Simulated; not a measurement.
Rows from a G0W0 calculation on HfO2 (1T monolayer) (G0W0 on PBE, plane waves, PAW; PAW set soft_1; 6×6×1 mesh, 884 empty bands, screening to 135 eV, PAW set soft_1 files), in eV. Spin-orbit coupling is left out.

| row | k | band | start | Σx | Σc at the solution | Vxc |
| --- | --- | --- | --- | --- | --- | --- |
| A | (0.167, 0.167, 0.000) | c2 | -2.197 | -11.339 | -4.410 | -17.143 |
| B | (0.167, 0.167, 0.000) | v1 | -7.833 | -26.323 | 4.074 | -21.047 |
| C | (0.000, -0.500, 0.000) | v1 | -8.228 | -25.984 | 4.139 | -20.585 |
| D | (0.167, 0.167, 0.000) | c1 | -2.328 | -12.893 | -4.053 | -18.397 |
| E | (0.000, -0.500, 0.000) | c2 | -1.825 | -11.919 | -4.577 | -17.969 |
| F | (0.000, -0.500, 0.000) | c1 | -3.001 | -11.645 | -3.965 | -16.974 |

Give the quasiparticle energies and the shift of each level.

The quasiparticle equation reads E = start + Σx + Σc(E) − Vxc.

| row | E (eV) | shift (eV) |
| --- | --- | --- |
| A | -0.804 | +1.393 |
| B | -9.035 | −1.202 |
| C | -9.489 | −1.261 |
| D | -0.877 | +1.451 |
| E | -0.352 | +1.473 |
| F | -1.637 | +1.364 |

The gap over the computed points goes from 4.83 eV to 7.40 eV.

Limits: not at the basis limit; coarse mesh for a sheet; no spin-orbit coupling.

Measured cost of this study's runs, whether or not they are used above (HfO2, 3 atoms), all on 4 threads of Arm Neoverse V2, shared host:

| run | level | k-mesh | cutoff | empty bands | screening cutoff | frequencies | runs | wall time |
| --- | --- | --- | --- | --- | --- | --- | --- | --- |
| cell relaxation | PBE | 9×9×1 | 420 eV | – | – | – | 1 | 15 s |
| SCF and bands | PBE | 6×6×1 | 420 eV | – | – | – | 1 | 2.8 s |
| G0W0 | PBE | 3×3×1 to 9×9×1 | 420 eV | 79 to 884 | 27 eV to 135 eV | contour deformation; plasmon pole | 8 | 8 s to 9.6 min each |
| SCF and bands | HSE06 | 6×6×1 | 420 eV | – | – | – | 1 | 50 s |
| SCF and bands | PBE, spin-orbit | 9×9×1 | 420 eV | – | – | – | 1 | 26 s |
| SCF and bands | r2SCAN | 9×9×1 | 500 eV | – | – | – | 1 | 6.1 s |
| G0W0 | HSE06 | 6×6×1 | 420 eV | 223 | 54 eV | contour deformation | 1 | 3.2 min |
| G0W0 (altered settings) | PBE | 3×3×1 | 420 eV | 214 | 54 eV | contour deformation | 1 | 6.6 s |
| SCF and optical response | PBE | 18×18×1 | 420 eV | – | – | – | 1 | 30 s |
| SCF and bands | PBE0 | 6×6×1 | 420 eV | – | – | – | 1 | 50 s |

[Runs of the session that timed out or met a known fault of the program may be left out.]

[Cells called generated may have been cut or substituted from an entry of the Crystallography Open Database or the Materials Project.]

[Hosts, paths, dates, database ids (printed as entryN), source tags and the programs' standing remarks are cut or masked in the printed files.]
